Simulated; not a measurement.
# F on Ca(100): change of the work function, part 2 of 5

How does F on the hollow site change the work function of Ca(100) as the layer fills?

Plane-wave DFT, PBE-D3(BJ), built-in PAW (the session's first sound run).

So far, work function, upper face (eV): step 2 (the clean slab) 2.75.

## Step 3: The covered slab, k-mesh 3×3×1, coverage 0.111 ML

System of this step: Ca36F (F/Ca(100)). The cell holds 37 atoms: 36 Ca and 1 F. Cell: a = 11.837 Å, b = 11.837 Å, c = 26.513 Å, α = 90.0°, β = 90.0°, γ = 90.0°. Vacuum lies along c.

The clean slab as it ended is repeated in the plane and the adsorbate is set on one face; the cell's size fixes the coverage, and the k-mesh shrinks with it to keep the sampling density about even. Adsorbate and upper layers relax, since the dipole depends on the height.

Contents of input.yaml:

```yaml
crystal:
  lattice:
    - [11.836967517, 0.0, 0.0]
    - [0.0, 11.836967517, 0.0]
    - [0.0, 0.0, 26.5134381093]
  atoms:
    - { symbol: Ca, position: [0.1666666667, 0.1666666667, 0.3394505067] }
    - { symbol: Ca, position: [0.0, 0.0, 0.4446801638] }
    - { symbol: Ca, position: [0.1666666667, 0.1666666667, 0.5435229109] }
    - { symbol: Ca, position: [0.0, 0.0, 0.6416911318] }
    - { symbol: Ca, position: [0.1666666667, 0.5, 0.3394505067] }
    - { symbol: Ca, position: [0.0, 0.3333333333, 0.4446801638] }
    - { symbol: Ca, position: [0.1666666667, 0.5, 0.5435229109] }
    - { symbol: Ca, position: [0.0, 0.3333333333, 0.6416911318] }
    - { symbol: Ca, position: [0.1666666667, 0.8333333333, 0.3394505067] }
    - { symbol: Ca, position: [0.0, 0.6666666667, 0.4446801638] }
    - { symbol: Ca, position: [0.1666666667, 0.8333333333, 0.5435229109] }
    - { symbol: Ca, position: [0.0, 0.6666666667, 0.6416911318] }
    - { symbol: Ca, position: [0.5, 0.1666666667, 0.3394505067] }
    - { symbol: Ca, position: [0.3333333333, 0.0, 0.4446801638] }
    - { symbol: Ca, position: [0.5, 0.1666666667, 0.5435229109] }
    - { symbol: Ca, position: [0.3333333333, 0.0, 0.6416911318] }
    - { symbol: Ca, position: [0.5, 0.5, 0.3394505067] }
    - { symbol: Ca, position: [0.3333333333, 0.3333333333, 0.4446801638] }
    - { symbol: Ca, position: [0.5, 0.5, 0.5435229109] }
    - { symbol: Ca, position: [0.3333333333, 0.3333333333, 0.6416911318] }
    - { symbol: Ca, position: [0.5, 0.8333333333, 0.3394505067] }
    - { symbol: Ca, position: [0.3333333333, 0.6666666667, 0.4446801638] }
    - { symbol: Ca, position: [0.5, 0.8333333333, 0.5435229109] }
    - { symbol: Ca, position: [0.3333333333, 0.6666666667, 0.6416911318] }
    - { symbol: Ca, position: [0.8333333333, 0.1666666667, 0.3394505067] }
    - { symbol: Ca, position: [0.6666666667, 0.0, 0.4446801638] }
    - { symbol: Ca, position: [0.8333333333, 0.1666666667, 0.5435229109] }
    - { symbol: Ca, position: [0.6666666667, 0.0, 0.6416911318] }
    - { symbol: Ca, position: [0.8333333333, 0.5, 0.3394505067] }
    - { symbol: Ca, position: [0.6666666667, 0.3333333333, 0.4446801638] }
    - { symbol: Ca, position: [0.8333333333, 0.5, 0.5435229109] }
    - { symbol: Ca, position: [0.6666666667, 0.3333333333, 0.6416911318] }
    - { symbol: Ca, position: [0.8333333333, 0.8333333333, 0.3394505067] }
    - { symbol: Ca, position: [0.6666666667, 0.6666666667, 0.4446801638] }
    - { symbol: Ca, position: [0.8333333333, 0.8333333333, 0.5435229109] }
    - { symbol: Ca, position: [0.6666666667, 0.6666666667, 0.6416911318] }
    - { symbol: F, position: [0.1666666667, 0.1666666667, 0.6605494933] }
kpoints:
  mp_grid: { grid: [3, 3, 1] }
hamiltonian:
  xc: pbe
  dispersion: d3bj
scf:
  occupations: { method: fermi_dirac, width: 0.1 }
  convergence: { dr2_threshold: 1.0e-08 }
efield:
  axis: 3
  dipole_correction: true
  ramp_position: 0.97
  ramp_width: 0.06
relax:
  f_tol: 0.02
  max_steps: 60
  constraints:
    - { sites: [0, 1, 4, 5, 8, 9, 12, 13, 16, 17, 20, 21, 24, 25, 28, 29, 32, 33] }
output:
  bader: true
  write_potential: true
  write_density: true
  volumetric_format: npy
```

On the command line:

```bash
$ dft run input.yaml --threads 4 --pin off --max-ram 12288MiB --backend cpu --events-out ev --progress --plain --runs-dir out
```

Numbers of over 12 decimals in the logs are rounded to 6 here.

Output:

```text
[...]
Crystal: 37 atoms, lattice volume = 3714.899 Å³
Basis set: ecut = 420 eV, 72657 PW (Γ), exchange–correlation on 160×160×360 points (8 copies of the dense FFT grid, shifted against one another)
Bands: 221, of which v1, the nominal top of the filled ones, is band 184 counted from 1 (183 counted from 0)
Symmetry: 8 space group operations
[...]
k-points: 3 of 9
[...]
SCF iter   1: F=—  HF=-66216.665600 eV  |F-HF|=—  |Δ(HF+E_count)|=         —  Δρ=1.74e-3  dr2=2.74e0  ethr=1.77e-3  p=-0.017 e·Å  D=-8.51e-4 V/Å  ΔV_dip=0.02 eV  dr2_dipole=4.90e-1  V_vac-E_F(+/−)=2.64/2.62 eV  ⟨swp⟩=24.3  Hψ=5107  notcnv=0
[...]
SCF iter  10: F=-66216.518379 eV  HF=-66216.518379 eV  |F-HF|=1.62e-9  |Δ(HF+E_count)|=   1.87e-8  Δρ=2.20e-7  dr2=3.71e-9  ethr=2.72e-12  p=0.039 e·Å  D=1.92e-3 V/Å  ΔV_dip=-0.05 eV  dr2_dipole=3.54e-11  V_vac-E_F(+/−)=2.75/2.80 eV  ⟨swp⟩=19.0  Hψ=6302  notcnv=0
SCF 1 converged in 10 iterations: F = -66216.518379 eV  dr2 = 3.71e-9
[...]
relax step   1: F+E_penalty+E_count = -66216.51837899 eV  Δ(F+E_penalty+E_count) = +0.000e0 eV  max|allowed force component| = 4.048e-1 eV/Å  Δτ_max = 0.0000 Å  (10 SCF iters, accepted)
[...]
SCF iter   9: F=-66216.653681 eV  HF=-66216.653681 eV  |F-HF|=3.06e-10  |Δ(HF+E_count)|=   1.84e-8  Δρ=2.20e-7  dr2=2.92e-9  ethr=2.72e-12  p=0.047 e·Å  D=2.30e-3 V/Å  ΔV_dip=-0.06 eV  dr2_dipole=1.90e-11  V_vac-E_F(+/−)=2.74/2.80 eV  ⟨swp⟩=11.7  Hψ=4371  notcnv=0
SCF 2 converged in 9 iterations: F = -66216.653681 eV  dr2 = 2.92e-9
relax step   2: F+E_penalty+E_count = -66216.65368129 eV  Δ(F+E_penalty+E_count) = -1.353e-1 eV  max|allowed force component| = 2.364e-1 eV/Å  Δτ_max = 0.1403 Å  (9 SCF iters, accepted)
SCF iter   1: F=—  HF=-66216.738651 eV  |F-HF|=—  |Δ(HF+E_count)|=         —  Δρ=1.21e-3  dr2=1.52e-1  ethr=4.39e-4  p=0.047 e·Å  D=2.30e-3 V/Å  ΔV_dip=-0.06 eV  dr2_dipole=6.02e-3  V_vac-E_F(+/−)=2.74/2.80 eV  ⟨swp⟩=5.0  Hψ=1777  notcnv=0
[...]
SCF iter   9: F=-66216.704898 eV  HF=-66216.704898 eV  |F-HF|=1.94e-9  |Δ(HF+E_count)|=   4.32e-8  Δρ=2.96e-7  dr2=5.78e-9  ethr=2.72e-12  p=0.045 e·Å  D=2.18e-3 V/Å  ΔV_dip=-0.06 eV  dr2_dipole=1.75e-11  V_vac-E_F(+/−)=2.74/2.80 eV  ⟨swp⟩=12.3  Hψ=4692  notcnv=0
SCF 3 converged in 9 iterations: F = -66216.704898 eV  dr2 = 5.78e-9
relax step   3: F+E_penalty+E_count = -66216.70489825 eV  Δ(F+E_penalty+E_count) = -5.122e-2 eV  max|allowed force component| = 5.997e-2 eV/Å  Δτ_max = 0.1942 Å  (9 SCF iters, accepted)
[...]
relax step   4: F+E_penalty+E_count = -66216.71058707 eV  Δ(F+E_penalty+E_count) = -5.689e-3 eV  max|allowed force component| = 1.076e-1 eV/Å  Δτ_max = 0.0549 Å  (8 SCF iters, accepted)
[...]
relax step   5: F+E_penalty+E_count = -66216.73136604 eV  Δ(F+E_penalty+E_count) = -2.078e-2 eV  max|allowed force component| = 1.596e-1 eV/Å  Δτ_max = 0.1935 Å  (9 SCF iters, accepted)
[...]
relax step   6: F+E_penalty+E_count = -66216.73324289 eV  Δ(F+E_penalty+E_count) = -1.877e-3 eV  max|allowed force component| = 1.777e-1 eV/Å  Δτ_max = 0.1957 Å  (9 SCF iters, accepted)
SCF iter   1: F=—  HF=-66216.752122 eV  |F-HF|=—  |Δ(HF+E_count)|=         —  Δρ=7.80e-4  dr2=4.05e-2  ethr=1.64e-4  p=0.022 e·Å  D=1.07e-3 V/Å  ΔV_dip=-0.03 eV  dr2_dipole=1.14e-3  V_vac-E_F(+/−)=2.78/2.80 eV  ⟨swp⟩=4.0  Hψ=1535  notcnv=0
[...]
SCF iter   9: F=-66216.741850 eV  HF=-66216.741850 eV  |F-HF|=3.78e-10  |Δ(HF+E_count)|=   5.73e-9  Δρ=1.74e-7  dr2=2.00e-9  ethr=2.72e-12  p=0.027 e·Å  D=1.30e-3 V/Å  ΔV_dip=-0.03 eV  dr2_dipole=3.12e-10  V_vac-E_F(+/−)=2.77/2.80 eV  ⟨swp⟩=11.3  Hψ=4318  notcnv=0
SCF 7 converged in 9 iterations: F = -66216.741850 eV  dr2 = 2.00e-9
relax step   7: F+E_penalty+E_count = -66216.74184975 eV  Δ(F+E_penalty+E_count) = -8.607e-3 eV  max|allowed force component| = 1.463e-2 eV/Å  Δτ_max = 0.1108 Å  (9 SCF iters, accepted)
NSCF: frozen V_eff on 3 k-points
[...]
WARN: The output density's exchange-correlation potential varies sharply where the density is thin. Do not read a vacuum level from v_tot or v_xc, or from such a field of the output density. On a cell that repeats whose density bears no net charge and no dipole along the vacuum's axis use v_es (v_loc + v_h of the components); under efield.dipole_correction with no amplitude use v_es + v_field, which holds any externa [...]
SCF converged after 9 iterations
Free energy (F): -66216.741850 eV
[...]
Internal energy: -66215.304116 eV  (E = F + TS)
E sigma→0 (E₀):  -66216.022983 eV
Entropy (-TS):   -1.437733 eV (-38.858 meV/atom)
Fermi energy:    0.504528 eV
Dipole field:    D = 0.001295 V/Å  (p = 0.026591 e·Å, saw-weighted, corrected)
Work function:   Φ+ = 2.7692 eV   Φ− = 2.8036 eV
[...]
--- Forces (eV/Å), atoms counted from 1 ---
  atom   1  Ca     0.00000000     0.00000000     0.18199309
  atom   2  Ca     0.01033948     0.01033948    -0.16215749
  atom   3  Ca     0.00000000     0.00000000    -0.01144664
  atom   4  Ca     0.00635198     0.00635198    -0.01230935
  atom   5  Ca     0.00000000     0.00293749     0.18622536
  atom   6  Ca     0.01033948    -0.01033948    -0.16215749
  atom   7  Ca     0.00000000    -0.00877272     0.00881240
  atom   8  Ca     0.00635198    -0.00635198    -0.01230935
  atom   9  Ca     0.00000000    -0.00293749     0.18622536
  atom  10  Ca    -0.02422996     0.00000000    -0.21097120
  atom  11  Ca     0.00000000     0.00877272     0.00881240
  atom  12  Ca     0.00236625     0.00000000     0.01462552
  atom  13  Ca     0.00293749     0.00000000     0.18622536
  atom  14  Ca    -0.01033948     0.01033948    -0.16215749
  atom  15  Ca    -0.00877272     0.00000000     0.00881240
  atom  16  Ca    -0.00635198     0.00635198    -0.01230935
  atom  17  Ca     0.00220716     0.00220716     0.17910614
  atom  18  Ca    -0.01033948    -0.01033948    -0.16215749
  atom  19  Ca    -0.00194640    -0.00194640     0.00161450
  atom  20  Ca    -0.00635198    -0.00635198    -0.01230935
  atom  21  Ca     0.00220716    -0.00220716     0.17910614
  atom  22  Ca     0.02422996     0.00000000    -0.21097120
  atom  23  Ca    -0.00194640     0.00194640     0.00161450
  atom  24  Ca    -0.00236625     0.00000000     0.01462552
  atom  25  Ca    -0.00293749     0.00000000     0.18622536
  atom  26  Ca     0.00000000    -0.02422996    -0.21097120
  atom  27  Ca     0.00877272     0.00000000     0.00881240
  atom  28  Ca     0.00000000     0.00236625     0.01462552
  atom  29  Ca    -0.00220716     0.00220716     0.17910614
  atom  30  Ca     0.00000000     0.02422996    -0.21097120
  atom  31  Ca     0.00194640    -0.00194640     0.00161450
  atom  32  Ca     0.00000000    -0.00236625     0.01462552
  atom  33  Ca    -0.00220716    -0.00220716     0.17910614
  atom  34  Ca     0.00000000     0.00000000    -0.17265043
  atom  35  Ca     0.00194640     0.00194640     0.00161450
  atom  36  Ca     0.00000000     0.00000000    -0.00666290
  atom  37  F      0.00000000     0.00000000    -0.01103456
  max |Σ_I F_I| component: 1.79e-5 eV/Å
--- Band table (eV) ---
  k-point 0: bands = [... 180 lower, 0.4468, 0.4507, 0.4507, 0.5035, 0.5749, 0.5749, 0.5762, 0.6929, ... 33 higher]
  k-point 1: bands = [... 180 lower, 0.4464, 0.4960, 0.5091, 0.5547, 0.5577, 0.5620, 0.7008, 0.7622, ... 33 higher]
  k-point 2: bands = [... 180 lower, 0.2969, 0.3270, 0.4225, 0.4260, 0.4626, 0.4855, 0.5719, 0.7269, ... 33 higher]
--- Relaxed structure (7 steps of the walk, 7 accepted, 0 SCFs on fresh bases) ---
  F+E_penalty+E_count = -66216.74184975 eV   max|allowed force component| = 1.463e-2 eV/Å
  atoms:
    - { symbol: Ca, position: [0.166667, 0.166667, 0.3394505067] }
    - { symbol: Ca, position: [1.6666659794015235e-11, 1.6666659794015235e-11, 0.444680] }
    - { symbol: Ca, position: [0.166667, 0.166667, 0.544955] }
    - { symbol: Ca, position: [0.00403176, 0.00403176, 0.640755] }
    - { symbol: Ca, position: [0.166667, 0.500000, 0.3394505067] }
    - { symbol: Ca, position: [1.6666659794015235e-11, 0.333333, 0.444680] }
    - { symbol: Ca, position: [0.166667, 0.501802, 0.543229] }
    - { symbol: Ca, position: [0.00403176, 0.329302, 0.640755] }
    - { symbol: Ca, position: [0.166667, 0.833333, 0.3394505067] }
    - { symbol: Ca, position: [1.6666659794015235e-11, 0.666667, 0.444680] }
    - { symbol: Ca, position: [0.166667, 0.831531, 0.543229] }
    - { symbol: Ca, position: [0.0010043, 0.666667, 0.642233] }
    - { symbol: Ca, position: [0.500000, 0.166667, 0.3394505067] }
    - { symbol: Ca, position: [0.333333, 1.6666659794015235e-11, 0.444680] }
    - { symbol: Ca, position: [0.501802, 0.166667, 0.543229] }
    - { symbol: Ca, position: [0.329302, 0.00403176, 0.640755] }
    - { symbol: Ca, position: [0.500000, 0.500000, 0.3394505067] }
    - { symbol: Ca, position: [0.333333, 0.333333, 0.444680] }
    - { symbol: Ca, position: [0.499502, 0.499502, 0.544442] }
    - { symbol: Ca, position: [0.329302, 0.329302, 0.640755] }
    - { symbol: Ca, position: [0.500000, 0.833333, 0.3394505067] }
    - { symbol: Ca, position: [0.333333, 0.666667, 0.444680] }
    - { symbol: Ca, position: [0.499502, 0.833831, 0.544442] }
    - { symbol: Ca, position: [0.332329, 0.666667, 0.642233] }
    - { symbol: Ca, position: [0.833333, 0.166667, 0.3394505067] }
    - { symbol: Ca, position: [0.666667, 1.6666659794015235e-11, 0.444680] }
    - { symbol: Ca, position: [0.831531, 0.166667, 0.543229] }
    - { symbol: Ca, position: [0.666667, 0.0010043, 0.642233] }
    - { symbol: Ca, position: [0.833333, 0.500000, 0.3394505067] }
    - { symbol: Ca, position: [0.666667, 0.333333, 0.444680] }
    - { symbol: Ca, position: [0.833831, 0.499502, 0.544442] }
    - { symbol: Ca, position: [0.666667, 0.332329, 0.642233] }
    - { symbol: Ca, position: [0.833333, 0.833333, 0.3394505067] }
    - { symbol: Ca, position: [0.666667, 0.666667, 0.444680] }
    - { symbol: Ca, position: [0.833831, 0.833831, 0.544442] }
    - { symbol: Ca, position: [0.666667, 0.666667, 0.642482] }
    - { symbol: F, position: [0.166667, 0.166667, 0.635362] }
--- Bader charges: 37 sites ---
  site symbol  charge [e]  shift [e]
     0     Ca     -0.2140     0.0000
     1     Ca      0.2963     0.0000
     2     Ca      0.2190     0.0000
     3     Ca     -0.2055     0.0000
     4     Ca     -0.1986     0.0000
     5     Ca      0.2963     0.0000
     6     Ca      0.3190     0.0000
     7     Ca     -0.2055     0.0000
     8     Ca     -0.1986     0.0000
     9     Ca      0.1781     0.0000
    10     Ca      0.3190     0.0000
    11     Ca     -0.2055     0.0000
    12     Ca     -0.1986     0.0000
    13     Ca      0.2963     0.0000
    14     Ca      0.3190     0.0000
    15     Ca     -0.2055     0.0000
    16     Ca     -0.2203     0.0000
    17     Ca      0.2963     0.0000
    18     Ca      0.3058     0.0000
    19     Ca     -0.2055     0.0000
    20     Ca     -0.2204     0.0000
    21     Ca      0.1780     0.0000
    22     Ca      0.3058     0.0000
    23     Ca     -0.2055     0.0000
    24     Ca     -0.1986     0.0000
    25     Ca      0.1780     0.0000
    26     Ca      0.3189     0.0000
    27     Ca     -0.2055     0.0000
    28     Ca     -0.2204     0.0000
    29     Ca      0.1780     0.0000
    30     Ca      0.3058     0.0000
    31     Ca     -0.2055     0.0000
    32     Ca     -0.2205     0.0000
    33     Ca      0.2045     0.0000
    34     Ca      0.3058     0.0000
    35     Ca     -0.2548     0.0000
    36      F     -1.0310     0.0000
  estimated error of the sums over rays = 7.2e-4 e
```

It took 13 min on 4 threads of Arm Neoverse V1, shared host; peak memory 9.7 GiB; 50 min of CPU time.

This run has no spin polarisation although its electron count is odd.

Step by step:

```
step  energy less that of the first step (eV)  largest force component (eV/Å)
   1                                   0.0000                          0.4048
   2                                  -0.1353                          0.2364
   3                                  -0.1865                          0.0600
   4                                  -0.1922                          0.1076
   5                                  -0.2130                          0.1596
   6                                  -0.2149                          0.1777
   7                                  -0.2235                          0.0146
```

Forces are held to the 8 operations that the run works with; a distortion that breaks them can't arise in this run.

The atoms that moved most (Å):

| atom | dx | dy | dz | length |
| --- | --- | --- | --- | --- |
| F37 | 0.000 | 0.000 | -0.668 | 0.668 |
| Ca20 | -0.048 | -0.048 | -0.025 | 0.072 |
| Ca16 | -0.048 | 0.048 | -0.025 | 0.072 |
| Ca8 | 0.048 | -0.048 | -0.025 | 0.072 |
| Ca4 | 0.048 | 0.048 | -0.025 | 0.072 |
| Ca3 | 0.000 | 0.000 | 0.038 | 0.038 |
| Ca19 | -0.006 | -0.006 | 0.024 | 0.026 |
| Ca31 | 0.006 | -0.006 | 0.024 | 0.026 |

Final coordinates:

```xyz
37
Lattice="11.8370 0.0000 0.0000 0.0000 11.8370 0.0000 0.0000 0.0000 26.5134" Properties=species:S:1:pos:R:3
Ca    1.9728    1.9728    9.0000
Ca    0.0000    0.0000   11.7900
Ca    1.9728    1.9728   14.4486
Ca    0.0477    0.0477   16.9886
Ca    1.9728    5.9185    9.0000
Ca    0.0000    3.9457   11.7900
Ca    1.9728    5.9398   14.4029
Ca    0.0477    3.8979   16.9886
Ca    1.9728    9.8641    9.0000
Ca    0.0000    7.8913   11.7900
Ca    1.9728    9.8428   14.4029
Ca    0.0119    7.8913   17.0278
Ca    5.9185    1.9728    9.0000
Ca    3.9457    0.0000   11.7900
Ca    5.9398    1.9728   14.4029
Ca    3.8979    0.0477   16.9886
Ca    5.9185    5.9185    9.0000
Ca    3.9457    3.9457   11.7900
Ca    5.9126    5.9126   14.4350
Ca    3.8979    3.8979   16.9886
Ca    5.9185    9.8641    9.0000
Ca    3.9457    7.8913   11.7900
Ca    5.9126    9.8700   14.4350
Ca    3.9338    7.8913   17.0278
Ca    9.8641    1.9728    9.0000
Ca    7.8913    0.0000   11.7900
Ca    9.8428    1.9728   14.4029
Ca    7.8913    0.0119   17.0278
Ca    9.8641    5.9185    9.0000
Ca    7.8913    3.9457   11.7900
Ca    9.8700    5.9126   14.4350
Ca    7.8913    3.9338   17.0278
Ca    9.8641    9.8641    9.0000
Ca    7.8913    7.8913   11.7900
Ca    9.8700    9.8700   14.4350
Ca    7.8913    7.8913   17.0344
F     1.9728    1.9728   16.8456
```

Numbers from this step:

```yaml
energy_at_zero_smearing: -66216.0230 eV
work_function_upper_face: 2.769 eV
work_function_lower_face: 2.804 eV
dipole_along_the_normal: 0.02659 e·Å
step_between_the_vacuum_levels: -0.03434 eV
```

Running mean over 2.79 Å of the planar mean; the ramp of the sawtooth is left out. The electron's electrostatic potential energy less the Fermi level by z:

```csv
z (Å),electron's electrostatic potential energy less the Fermi level (eV)
3.5,2.80
4.0,2.80
4.5,2.79
5.0,2.77
5.5,2.71
6.0,2.56
6.5,2.24
7.0,1.48
7.5,-0.0718
8.0,-1.82
8.5,-2.76
9.0,-3.00
9.5,-2.97
10.0,-2.87
10.5,-2.79
11.0,-2.75
11.5,-2.77
12.0,-2.86
12.5,-3.08
13.0,-3.32
13.5,-3.19
14.0,-2.92
14.5,-2.87
15.0,-3.08
15.5,-3.54
16.0,-3.65
16.5,-3.40
17.0,-3.25
17.5,-2.94
18.0,-1.98
18.5,-0.168
19.0,1.43
19.5,2.19
20.0,2.52
20.5,2.67
21.0,2.73
21.5,2.75
22.0,2.76
22.5,2.77
23.0,2.77
```

The relaxation took 7 steps and lowered the energy by 0.22 eV; the largest force on the free atoms ends at 0.015 eV/Å.

The covered face has 2.77 eV, +0.02 eV against the clean one; the bare back face has moved by +0.02 eV, a measure of how thin the slab is. The added atoms end 0.2 Å under the highest substrate atom on average, so this is no overlayer any more.

[end of part 2 of 5]

[Logs are printed without paths, hosts, clocks, repeated set-up lines and the standing remarks that a program may print on its own settings, such as how far it seeks lower states.]

[Hosts, paths, dates, database ids (printed as entryN), source tags and the programs' standing remarks are cut or masked in the printed files.]

[Maps of the electrostatic potential energy from the program leave out the sawtooth potential of an applied field or a dipole correction, so their vacuum need not be flat; planar profiles and work functions include it.]
